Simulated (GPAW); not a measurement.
**Core-hole calculation of the O K edge in Ti4O5 (I4/m)**

Aim: the near-edge shape at the O K edge of Ti4O5 (I4/m), and what the core hole does to it.

Method: X-ray absorption from dipole matrix elements to empty bands, plane-wave PAW LDA, in GPAW 26.7.0.

### 1. The starting structure

The structure is tetragonal, space group I4/m (No. 87). The conventional cell has a = 6.612 Å, b = 6.612 Å, c = 4.151 Å, α = 90.00°, β = 90.00°, γ = 90.00°. Ti has 6 O at 2.01 to 2.14 Å nearest. Nearest to O lie 4 Ti at 2.01 Å. O has 5 Ti at 2.08 to 2.14 Å nearest. Farther neighbours and most contacts between anions are not listed.

### 2. The field without a hole

A plain self-consistent run shows whether there is a gap, which decides the set-up of the core-hole run.

The input, scf.py:

```python
import numpy as np
from ase import Atoms
from ase.parallel import parprint, paropen
from gpaw import GPAW, PW, FermiDirac, Mixer, MixerDif, setup_paths
from gpaw.test import gen
setup_paths.insert(0, '.')
gen('O', name='nch1s', xcname='LDA', corehole=(1, 0, 0), write_xml=True)
from gpaw.mpi import world
world.barrier()

atoms = Atoms('Ti4O5',
    cell=[[-3.30616792, 3.30616792, 2.07528548],
     [3.30616792, -3.30616792, 2.07528548],
     [3.30616792, 3.30616792, -2.07528548]],
    scaled_positions=[[0.60869752, 0.78345248, 0.39215001],
     [0.21654751, 0.60869752, 0.82524504],
     [0.78345248, 0.39130247, 0.17475496],
     [0.39130247, 0.21654751, 0.60784999],
     [0.5, 0.5, 0],
     [0.90887015, 0.68925036, 0.59812051],
     [0.31074964, 0.90887015, 0.21961979],
     [0.68925036, 0.09112985, 0.78038021],
     [0.09112985, 0.31074964, 0.40187949]],
    pbc=True)
atoms.calc = calc = GPAW(legacy_gpaw=True, mode=PW(500, force_complex_dtype=True), xc='LDA', setups={4: 'nch1s'},
    kpts={'size': (7, 7, 7), 'gamma': True}, occupations=FermiDirac(0.05),
    charge=0, mixer=Mixer(0.1, 5, 50), maxiter=150,
    convergence={'density': 0.0001, 'eigenstates': 1e-6}, txt='scf.txt')
energy = atoms.get_potential_energy() + calc.get_reference_energy()
ef = calc.get_fermi_level()
out = dict(energy=energy, fermi=ef, forces=atoms.get_forces().tolist())
parprint(f'all-electron energy {energy:.4f} eV, Fermi level {ef:.4f} eV')
ev = np.array([[calc.get_eigenvalues(k, s) for k in range(len(calc.get_ibz_k_points()))] for s in range(calc.get_number_of_spins())])
out['homo'], out['lumo'], out['counts'] = ev[ev < ef].max(), ev[ev > ef].min(), sorted(set((ev < ef).sum((0, 2)).tolist()))
out['filled'] = (ev[:, 0] < ef).sum(1).tolist()
import json
with paropen('out.json', 'w') as f:
    json.dump(out, f)
```

Command:

```sh
$ OMP_NUM_THREADS=1 mpirun -n 4 gpaw python scf.py
```

Numbers of over 12 decimals in the logs are rounded to 6 here.

The program printed:

```text
Input parameters:
  convergence: {density: 0.0001,
                eigenstates: 1e-06}
  kpts: {gamma: True,
         size: (7, 7, 7)}
  maxiter: 150
  mixer: {backend: pulay,
          beta: 0.1,
          method: separate,
          nmaxold: 5,
          weight: 50}
  mode: {ecut: 500.0,
         force_complex_dtype: True,
         name: pw}
  occupations: {fixmagmom: False,
                name: fermi-dirac,
                width: 0.05}
  setups: {4: nch1s}

Initialize ...

[... PAW data sets ...]

Reference energy: -102835.336579  # eV

Spin-paired calculation

[... convergence settings ...]
Symmetries present (total): 8
  [... symmetry matrices ...]

343 k-points: 7 x 7 x 7 Monkhorst-Pack grid
52 k-points in the irreducible part of the Brillouin zone
       k-points in crystal coordinates                weights
   0:     0.00000000    0.00000000    0.00000000          1/343
   1:     0.14285714   -0.14285714    0.00000000          4/343
   2:     0.14285714   -0.14285714    0.14285714          4/343
   3:     0.14285714    0.00000000    0.00000000          8/343
   4:     0.14285714    0.14285714   -0.14285714          2/343
   5:     0.28571429   -0.28571429   -0.14285714          4/343
   6:     0.28571429   -0.28571429    0.00000000          4/343
   7:     0.28571429   -0.28571429    0.14285714          4/343
   8:     0.28571429   -0.28571429    0.28571429          4/343
   9:     0.28571429   -0.14285714   -0.14285714          8/343
          ...
  51:     0.42857143    0.42857143    0.42857143          8/343

Wave functions: Plane wave expansion
  Cutoff energy: 500.000 eV
  Number of coefficients (min, max): 2272, 2322
  Pulay-stress correction: 0.000000 eV/Ang^3 (de/decut=0.000000)
  Using FFTW library
  Wavefunction extrapolation:
    Improved wavefunction reuse through dual PAW basis

Occupation numbers: Fermi-Dirac:
  width: 0.0500  # eV

Eigensolver
   Davidson(niter=2)

Densities:
  Coarse grid: 27*27*27 grid
  Fine grid: 54*54*54 grid
  Total Charge: 0.000000

Density mixing:
  Method: separate
  Backend: pulay
  Linear mixing parameter: 0.1
  old densities: 5
  Width of damping distribution: 1.1
  Damping of long wavelength oscillations: 50

[... Hamiltonian set-up ...]
Number of atoms: 9
Number of atomic orbitals: 72
Number of bands in calculation: 51
Number of valence electrons: 78
Bands to converge: occupied

... initialized

Initializing position-dependent things.

Density initialized from atomic densities
Creating initial wave functions:
  51 bands from LCAO basis set

         Ti   O
          O   Ti
               Oi
               O    Ti

Atomic positions and initial magnetic moments

Positions:
   0 Ti     1.874283    0.718745    2.075285    ( 0.0000,  0.0000,  0.0000)
   1 Ti     4.024912    1.431885   -0.000000    ( 0.0000,  0.0000,  0.0000)
   2 Ti    -0.718745    1.874283    2.075285    ( 0.0000,  0.0000,  0.0000)
   3 Ti     1.431885    2.587423   -0.000000    ( 0.0000,  0.0000,  0.0000)
   4 O      0.000000    0.000000    2.075285    ( 0.0000,  0.0000,  0.0000)
   5 O      1.251387    2.703587    2.075285    ( 0.0000,  0.0000,  0.0000)
   6 O      2.703587   -1.251387    2.075285    ( 0.0000,  0.0000,  0.0000)
   7 O      0.602581    4.557555   -0.000000    ( 0.0000,  0.0000,  0.0000)
   8 O      2.054781    0.602581   -0.000000    ( 0.0000,  0.0000,  0.0000)

Unit cell:
           periodic     x           y           z      points  spacing
  1. axis:    yes   -3.306168    3.306168    2.075285    27     0.1302
  2. axis:    yes    3.306168   -3.306168    2.075285    27     0.1302
  3. axis:    yes    3.306168    3.306168   -2.075285    27     0.1732

  Lengths:   5.115496   5.115496   5.115496
  Angles:   99.472905  99.472905 132.131749

Effective grid spacing dv^(1/3) = 0.1664

iter:   1   -89.130327
iter:   2   -85.964480   -0.77  -1.11
iter:   3   -83.536537   -0.10  -1.22
iter:   4   -83.643111   -0.97  -1.54
iter:   5   -84.545179   -0.79  -1.57
iter:   6   -83.557647   -0.89  -1.56
iter:   7   -83.604241   -1.42  -2.56
iter:   8   -83.587635   -2.39  -2.39
iter:   9   -83.582176c  -3.34  -2.56
iter:  10   -83.578648c  -3.58  -2.73
iter:  11   -83.577809c  -3.50  -3.00
iter:  12   -83.577883c  -4.17  -3.38
iter:  13   -83.577903c  -5.00  -3.52
iter:  14   -83.577922c  -4.74  -3.75
iter:  15   -83.577908c  -5.96  -4.07c
iter:  16   -83.577901c  -6.21c -4.40c

Converged after 16 iterations.

Dipole moment: (-0.000000, -0.000000, -0.000001) |e|*Ang

Energy contributions relative to reference atoms: (reference = -102835.336579)

Kinetic:        +62.387067
Potential:      -64.953662
External:        +0.000000
XC:             -80.819583
Entropy (-ST):   -0.030836
Local:           -0.176306
SIC:             +0.000000
--------------------------
Free energy:    -83.593319
Extrapolated:   -83.577901

Showing only first 2 kpts
 Kpt  Band  Eigenvalues  Occupancy
  0    37      9.34082    2.00000
  0    38      9.83197    2.00000
  0    39     10.31845    1.95342
  0    40     10.71026    0.03260

  1    37      9.29345    2.00000
  1    38      9.88446    1.99999
  1    39     10.37772    1.85525
  1    40     10.71873    0.02759

Fermi level: 10.50526

No gap
No difference between direct/indirect transitions

Forces in eV/Ang:
  0 Ti    0.03335   -0.14723    0.00000
  1 Ti   -0.14723   -0.03335    0.00000
  2 Ti    0.14723    0.03335    0.00000
  3 Ti   -0.03335    0.14723    0.00000
  4 O     0.00000    0.00000    0.00000
  5 O    -0.09324   -0.19889    0.00000
  6 O    -0.19889    0.09324    0.00000
  7 O     0.19889   -0.09324    0.00000
  8 O     0.09324    0.19889   -0.00000
Scalar-relativistic atomic LDA calculation for O (Oxygen, Z=8)
Core hole in 1s state (1s occupation: 2.0)
300 radial gridpoints.
|------------------------------------------------|
|------------------------------------------------|
[... the atom generator's iteration count ...]

Energy contributions:
-------------------------
Kinetic:      +74.266897
XC:            -7.772280
Potential:   -141.018865
-------------------------
Total:        -74.524248

state      eigenvalue         ekin         rmax
-----------------------------------------------
1s^2.0 :   -18.772897    28.821965        0.130
2s^2.0 :    -0.872866     3.204810        0.874
2p^4.0 :    -0.337925     2.553337        0.813
-----------------------------------------------
(units: Bohr and Hartree)

Generating PAW setup
Kinetic energy of the core from tauc = 57.689706
Cutoffs:
rc(s)=1.300
rc(p)=1.130
rc(d)=1.170
rc(vbar)=1.300
rc(comp)=1.260
rc(nct)=1.300

Kinetic energy of the core states: 57.643930
Charge: 0.0
Core electrons: 2.0
Valence electrons: 6.0
Pseudo-core charge: 0.000776
Shape function alpha=6.299
Pseudo-electron charge 5.666261
state    eigenvalue         norm
--------------------------------
2s(2) :    -0.872866     1.079797
*s    :     0.127134
2p(4) :    -0.337925     0.876472
*p    :     0.662075
*d    :     0.000000
--------------------------------

Diagonalizing with gridspacing h=0.050

state   all-electron     PAW
-------------------------------
2s:      -0.872866    -0.873954
2p:      -0.337925    -0.341740
*d:                    0.050276
*f:                    0.077289
-------------------------------
all-electron energy -102918.9145 eV, Fermi level 10.5053 eV
```

It took 96 s on 4 MPI ranks of Arm Neoverse N1, shared host; peak memory 0.27 GiB.

The mesh shows no gap, so the system is treated as a metal and the core electron is put at the Fermi level (neutral cell).

### 3. Spectrum without a core hole, O atom 5

Without a hole the spectrum is the empty density of states of the right symmetry on the absorber, weighted by matrix elements. It needs only the small cell and serves as the baseline. The data set with a hole of occupation 0 only carries the core orbital.

The absorber has 4 Ti at 2.01 Å (square planar, site symmetry 4/m).

The input, xas.py:

```python
import numpy as np
from ase import Atoms
from ase.parallel import parprint, paropen
from gpaw import GPAW, PW, FermiDirac, Mixer, MixerDif, setup_paths
from gpaw.test import gen
setup_paths.insert(0, '.')
gen('O', name='nch1s', xcname='LDA', corehole=(1, 0, 0), write_xml=True)
from gpaw.mpi import world
world.barrier()

atoms = Atoms('Ti4O5',
    cell=[[-3.30616792, 3.30616792, 2.07528548],
     [3.30616792, -3.30616792, 2.07528548],
     [3.30616792, 3.30616792, -2.07528548]],
    scaled_positions=[[0.60869752, 0.78345248, 0.39215001],
     [0.21654751, 0.60869752, 0.82524504],
     [0.78345248, 0.39130247, 0.17475496],
     [0.39130247, 0.21654751, 0.60784999],
     [0.5, 0.5, 0],
     [0.90887015, 0.68925036, 0.59812051],
     [0.31074964, 0.90887015, 0.21961979],
     [0.68925036, 0.09112985, 0.78038021],
     [0.09112985, 0.31074964, 0.40187949]],
    pbc=True)
atoms.calc = calc = GPAW(legacy_gpaw=True, mode=PW(500, force_complex_dtype=True), xc='LDA', setups={4: 'nch1s'},
    kpts={'size': (10, 10, 10), 'gamma': True}, occupations=FermiDirac(0.1),
    charge=0, mixer=Mixer(0.1, 5, 50), maxiter=150,
    convergence={'density': 0.0001, 'eigenstates': 1e-6}, txt='scf.txt')
energy = atoms.get_potential_energy() + calc.get_reference_energy()
ef = calc.get_fermi_level()
out = dict(energy=energy, fermi=ef, forces=atoms.get_forces().tolist())
parprint(f'all-electron energy {energy:.4f} eV, Fermi level {ef:.4f} eV')
ev = np.array([[calc.get_eigenvalues(k, s) for k in range(len(calc.get_ibz_k_points()))] for s in range(calc.get_number_of_spins())])
out['homo'], out['lumo'], out['counts'] = ev[ev < ef].max(), ev[ev > ef].min(), sorted(set((ev < ef).sum((0, 2)).tolist()))
out['filled'] = (ev[:, 0] < ef).sum(1).tolist()

from ase.units import Ha
from gpaw.xas import dipole_matrix_elements
nb = int(calc.get_number_of_electrons() / 2) + 77
top, nb = nb, nb + 8 + nb // 12
nscf = calc.fixed_density(kpts={'size': (7, 7, 7), 'gamma': True}, nbands=nb,
    convergence={'bands': top, 'eigenstates': 5e-3}, maxiter=60, txt='nscf.txt')
cell = atoms.cell.array
ops = [cell.T @ U.T @ np.linalg.inv(cell.T) for U in nscf.wfs.kd.symmetry.op_scc]
E = np.arange(-25, 34, 0.1)
fwhm = np.interp(E, [4, 25], [0.9, 3.5])
Y, X, zero, highest = 0, 0, 1e9, 1e9
for spin in range(nscf.get_number_of_spins()):
    wfs = nscf.wfs
    mine = wfs.bd.get_slice()  # this rank's bands
    A = dipole_matrix_elements(wfs.setups[4])
    eps = np.zeros((wfs.kd.nibzkpts, nb))
    d = np.zeros((3, A.shape[1], wfs.kd.nibzkpts, nb), complex)
    for kpt in wfs.kpt_u:
        if kpt.s == spin and 4 in kpt.P_ani:
            eps[kpt.k, mine] = kpt.eps_n * Ha
            d[:, :, kpt.k, mine] = (kpt.weight * wfs.nspins / 2) ** 0.5 * np.inner(A, kpt.P_ani[4])
    world.sum(eps)
    world.sum(d)
    T = np.einsum('amkn,bmkn->abkn', d, d.conj()).real
    T = sum(np.einsum('ai,ijkn,bj->abkn', R, T, R) for R in ops) / len(ops)
    empty = eps > ef
    zero, highest = min(zero, eps[empty].min()), min(highest, eps[:, top - 1].min())
    lines = [(eps, T, empty)] if spin == 0 else lines + [(eps, T, empty)]
for eps, T, empty in lines:
    f = np.einsum('aakn->akn', T).reshape(3, -1)
    x = eps.ravel() - zero
    w = np.interp(x, E, fwhm) / 2.35482
    g = np.exp(-0.5 * ((E[:, None] - x) / w) ** 2) / (w * (2 * np.pi) ** 0.5)
    Y = Y + (f * empty.ravel()) @ g.T
    X = X + (f * ~empty.ravel()) @ g.T
out.update(E=E.round(2).tolist(), xas=Y.tolist(), xes=X.tolist(), zero=zero, valid=highest - zero, nk=len(eps), nb=nb)
for i in range(0, len(E), 10):
    parprint(f'{E[i]:7.2f}', *(f'{v:10.3e}' for v in Y[:, i]))
import json
with paropen('out.json', 'w') as f:
    json.dump(out, f)
```

Command:

```sh
$ OMP_NUM_THREADS=1 mpirun -n 4 gpaw python xas.py
```

The program printed:

```text
Input parameters:
  convergence: {density: 0.0001,
                eigenstates: 1e-06}
  kpts: {gamma: True,
         size: (10, 10, 10)}
  maxiter: 150
  mixer: {backend: pulay,
          beta: 0.1,
          method: separate,
          nmaxold: 5,
          weight: 50}
  mode: {ecut: 500.0,
         force_complex_dtype: True,
         name: pw}
  occupations: {fixmagmom: False,
                name: fermi-dirac,
[...]
*p    :     0.662075
*d    :     0.000000
--------------------------------

Diagonalizing with gridspacing h=0.050

state   all-electron     PAW
-------------------------------
2s:      -0.872866    -0.873954
2p:      -0.337925    -0.341740
*d:                    0.050276
*f:                    0.077289
-------------------------------
all-electron energy -102918.9188 eV, Fermi level 10.4740 eV
[...]
32.00  1.479e-04  1.479e-04  1.167e-04
  33.00  1.212e-04  1.212e-04  8.040e-05
[key lines of the parts left out:]
Converged after 17 iterations.
Dipole moment: (-0.000000, -0.000000, -0.000001) |e|*Ang
Free energy:    -83.647124
Fermi level: 10.47398
```

Wall time 6.3 min (4 MPI ranks); peak memory 0.5 GiB; 25 min of CPU time.

The O K spectrum, O atom 5, no core hole (energy from the lowest empty level; intensity scaled to a mean of 1 over the first 20 eV; polarised curves are means over the symmetry-equivalent atoms):

```
E (eV)  isotropic  ε ⊥ c  ε ∥ c
 -2.00       0.00   0.00   0.00
 -1.25       0.00   0.00   0.00
 -0.50       0.13   0.08   0.22
  0.25       1.28   1.04   1.77
  1.00       2.40   1.50   4.20
  1.75       1.37   0.71   2.69
  2.50       1.39   1.76   0.66
  3.25       1.48   2.07   0.30
  4.00       1.88   2.71   0.22
  4.75       0.52   0.64   0.29
  5.50       0.49   0.44   0.59
  6.25       0.79   0.82   0.75
  7.00       0.95   1.07   0.72
  7.75       1.04   1.20   0.72
  8.50       1.04   1.13   0.86
  9.25       1.06   1.04   1.10
 10.00       1.18   1.10   1.32
 10.75       1.25   1.32   1.10
 11.50       1.31   1.58   0.78
 12.25       1.20   1.45   0.72
 13.00       0.90   1.00   0.71
 13.75       0.59   0.61   0.55
 14.50       0.38   0.37   0.39
 15.25       0.33   0.30   0.40
 16.00       0.46   0.39   0.61
 16.75       0.69   0.56   0.93
 17.50       0.84   0.69   1.14
 18.25       0.82   0.69   1.08
 19.00       0.69   0.61   0.84
 19.75       0.55   0.53   0.59
 20.50       0.44   0.46   0.41
 21.25       0.37   0.40   0.31
 22.00       0.33   0.36   0.28
 22.75       0.32   0.33   0.30
 23.50       0.33   0.32   0.35
 24.25       0.37   0.34   0.43
 25.00       0.42   0.37   0.53
 25.75       0.48   0.40   0.63
 26.50       0.54   0.45   0.72
 27.25       0.64   0.54   0.83
 28.00       0.78   0.68   0.96
 28.75       0.97   0.89   1.14
 29.50       1.20   1.14   1.32
 30.25       1.41   1.39   1.46
 31.00       1.54   1.58   1.48
 31.75       1.53   1.62   1.34
```

Main maxima below 24 eV (height): 1.0 eV (2.40), 2.8 eV (1.51), 3.9 eV (1.95), 11.6 eV (1.31) and 17.8 eV (0.85). A K edge sees empty p states; the first features are O p mixed into the empty d states of the Ti neighbours, and the broad ones above probably into the cations' higher empty bands.

The same matrix elements for filled bands give the O K emission of O atom 5 (ground-state approximation; energy from the lowest empty level, largest value 1):

```
E (eV)  emission
-24.00      0.00
-23.25      0.00
-22.50      0.00
-21.75      0.00
-21.00      0.00
-20.25      0.00
-19.50      0.00
-18.75      0.00
-18.00      0.00
-17.25      0.00
-16.50      0.00
-15.75      0.00
-15.00      0.00
-14.25      0.00
-13.50      0.00
-12.75      0.00
-12.00      0.00
-11.25      0.00
-10.50      0.00
 -9.75      0.00
 -9.00      0.07
 -8.25      0.34
 -7.50      0.83
 -6.75      0.90
 -6.00      0.63
 -5.25      0.67
 -4.50      0.26
 -3.75      0.00
 -3.00      0.00
 -2.25      0.01
 -1.50      0.02
 -0.75      0.02
  0.00      0.01
  0.75      0.00
  1.50      0.00
  2.25      0.00
  3.00      0.00
```

Emission maxima: -7.0 eV (1.00) and -5.2 eV (0.68).

### 4. Supercell without a hole, the energy reference

The photon energy needs a difference of total energies, so the cell and mesh of the coming hole run are first run without a hole.

The input, scf.py:

```python
import numpy as np
from ase import Atoms
from ase.parallel import parprint, paropen
from gpaw import GPAW, PW, FermiDirac, Mixer, MixerDif, setup_paths
from gpaw.test import gen
setup_paths.insert(0, '.')
gen('O', name='nch1s', xcname='LDA', corehole=(1, 0, 0), write_xml=True)
from gpaw.mpi import world
world.barrier()

atoms = Atoms('Ti12O15',
    cell=[[0, 6.61233584, 0],
     [6.61233584, 0, 0],
     [-3.30616792, -3.30616792, -6.22585644]],
    scaled_positions=[[0.94203086, 0.11678582, 0.66666667],
     [0.60869752, 0.78345248, 0],
     [0.27536419, 0.45011915, 0.33333333],
     [0.21654751, 0.60869752, 0],
     [0.88321418, 0.27536419, 0.33333333],
     [0.54988085, 0.94203086, 0.66666667],
     [0.11678582, 0.72463581, 0.66666667],
     [0.78345248, 0.39130247, 0],
     [0.45011915, 0.05796914, 0.33333333],
     [0.39130247, 0.21654751, 0],
     [0.05796914, 0.88321418, 0.33333333],
     [0.72463581, 0.54988085, 0.66666667],
     [0.83333333, 0.83333333, 0.66666667],
     [0.5, 0.5, 0],
     [0.16666667, 0.16666667, 0.33333333],
     [0.24220348, 0.02258369, 0.66666667],
     [0.90887015, 0.68925036, 0],
     [0.57553682, 0.35591703, 0.33333333],
     [0.64408297, 0.24220348, 0.66666667],
     [0.31074964, 0.90887015, 0],
     [0.97741631, 0.57553682, 0.33333333],
     [0.68925036, 0.09112985, 0],
     [0.35591703, 0.75779652, 0.33333333],
     [0.02258369, 0.42446318, 0.66666667],
     [0.09112985, 0.31074964, 0],
     [0.75779652, 0.97741631, 0.33333333],
     [0.42446318, 0.64408297, 0.66666667]],
    pbc=True)
atoms.calc = calc = GPAW(legacy_gpaw=True, mode=PW(500, force_complex_dtype=True), xc='LDA', setups={12: 'nch1s'},
    kpts={'size': (4, 4, 4), 'gamma': True}, occupations=FermiDirac(0.1),
    charge=0, mixer=Mixer(0.1, 5, 50), maxiter=150,
    convergence={'density': 0.0001, 'eigenstates': 1e-6}, txt='scf.txt')
energy = atoms.get_potential_energy() + calc.get_reference_energy()
ef = calc.get_fermi_level()
out = dict(energy=energy, fermi=ef, forces=atoms.get_forces().tolist())
parprint(f'all-electron energy {energy:.4f} eV, Fermi level {ef:.4f} eV')
ev = np.array([[calc.get_eigenvalues(k, s) for k in range(len(calc.get_ibz_k_points()))] for s in range(calc.get_number_of_spins())])
out['homo'], out['lumo'], out['counts'] = ev[ev < ef].max(), ev[ev > ef].min(), sorted(set((ev < ef).sum((0, 2)).tolist()))
out['filled'] = (ev[:, 0] < ef).sum(1).tolist()
import json
with paropen('out.json', 'w') as f:
    json.dump(out, f)
```

Command:

```sh
$ OMP_NUM_THREADS=1 mpirun -n 4 gpaw python scf.py
```

The program printed:

```text
Input parameters:
  convergence: {density: 0.0001,
                eigenstates: 1e-06}
  kpts: {gamma: True,
         size: (4, 4, 4)}
  maxiter: 150
  mixer: {backend: pulay,
          beta: 0.1,
          method: separate,
          nmaxold: 5,
          weight: 50}
  mode: {ecut: 500.0,
         force_complex_dtype: True,
         name: pw}
  occupations: {fixmagmom: False,
                name: fermi-dirac,
[...]
warnings.warn(
<dir> UserWarning: Using symmetrized grid: (42,42,42).

  warnings.warn('Using symmetrized grid: ({},{},{}).\n'.format(*N_c))
<dir> UserWarning: Using symmetrized grid: (42,42,42).

  warnings.warn('Using symmetrized grid: ({},{},{}).\n'.format(*N_c))
<dir> UserWarning: Using symmetrized grid: (42,42,42).

  warnings.warn('Using symmetrized grid: ({},{},{}).\n'.format(*N_c))
all-electron energy -308756.7205 eV, Fermi level 10.4760 eV
[key lines of the parts left out:]
Converged after 20 iterations.
Dipole moment: (-0.000001, -0.000001, 0.000000) |e|*Ang
Free energy:   -250.911884
Fermi level: 10.47597
```

It took 8.1 min on 4 MPI ranks; peak memory 0.6 GiB.

Reference energy: -308756.720 eV with the cores included.

(Continued in part 2 of 3.)

[Banner, clock and machine lines of the logs are left out without a mark of their own.]

[Logs are printed without paths, hosts, clocks, repeated set-up lines and the standing remarks that a program may print on its own settings, such as how far it seeks lower states.]

[Hosts, paths, dates, database ids (printed as entryN), source tags and the programs' standing remarks are cut or masked in the printed files.]

[Lists of maxima count a maximum above −3 eV only where it reaches 4 % of the highest in the window and stands out from its surroundings by 2 % of it (1.5 % where it reaches 55 %); shoulders and weaker maxima are passed over, and of the rest the first, up to two pre-edge ones and the few strongest are named.]
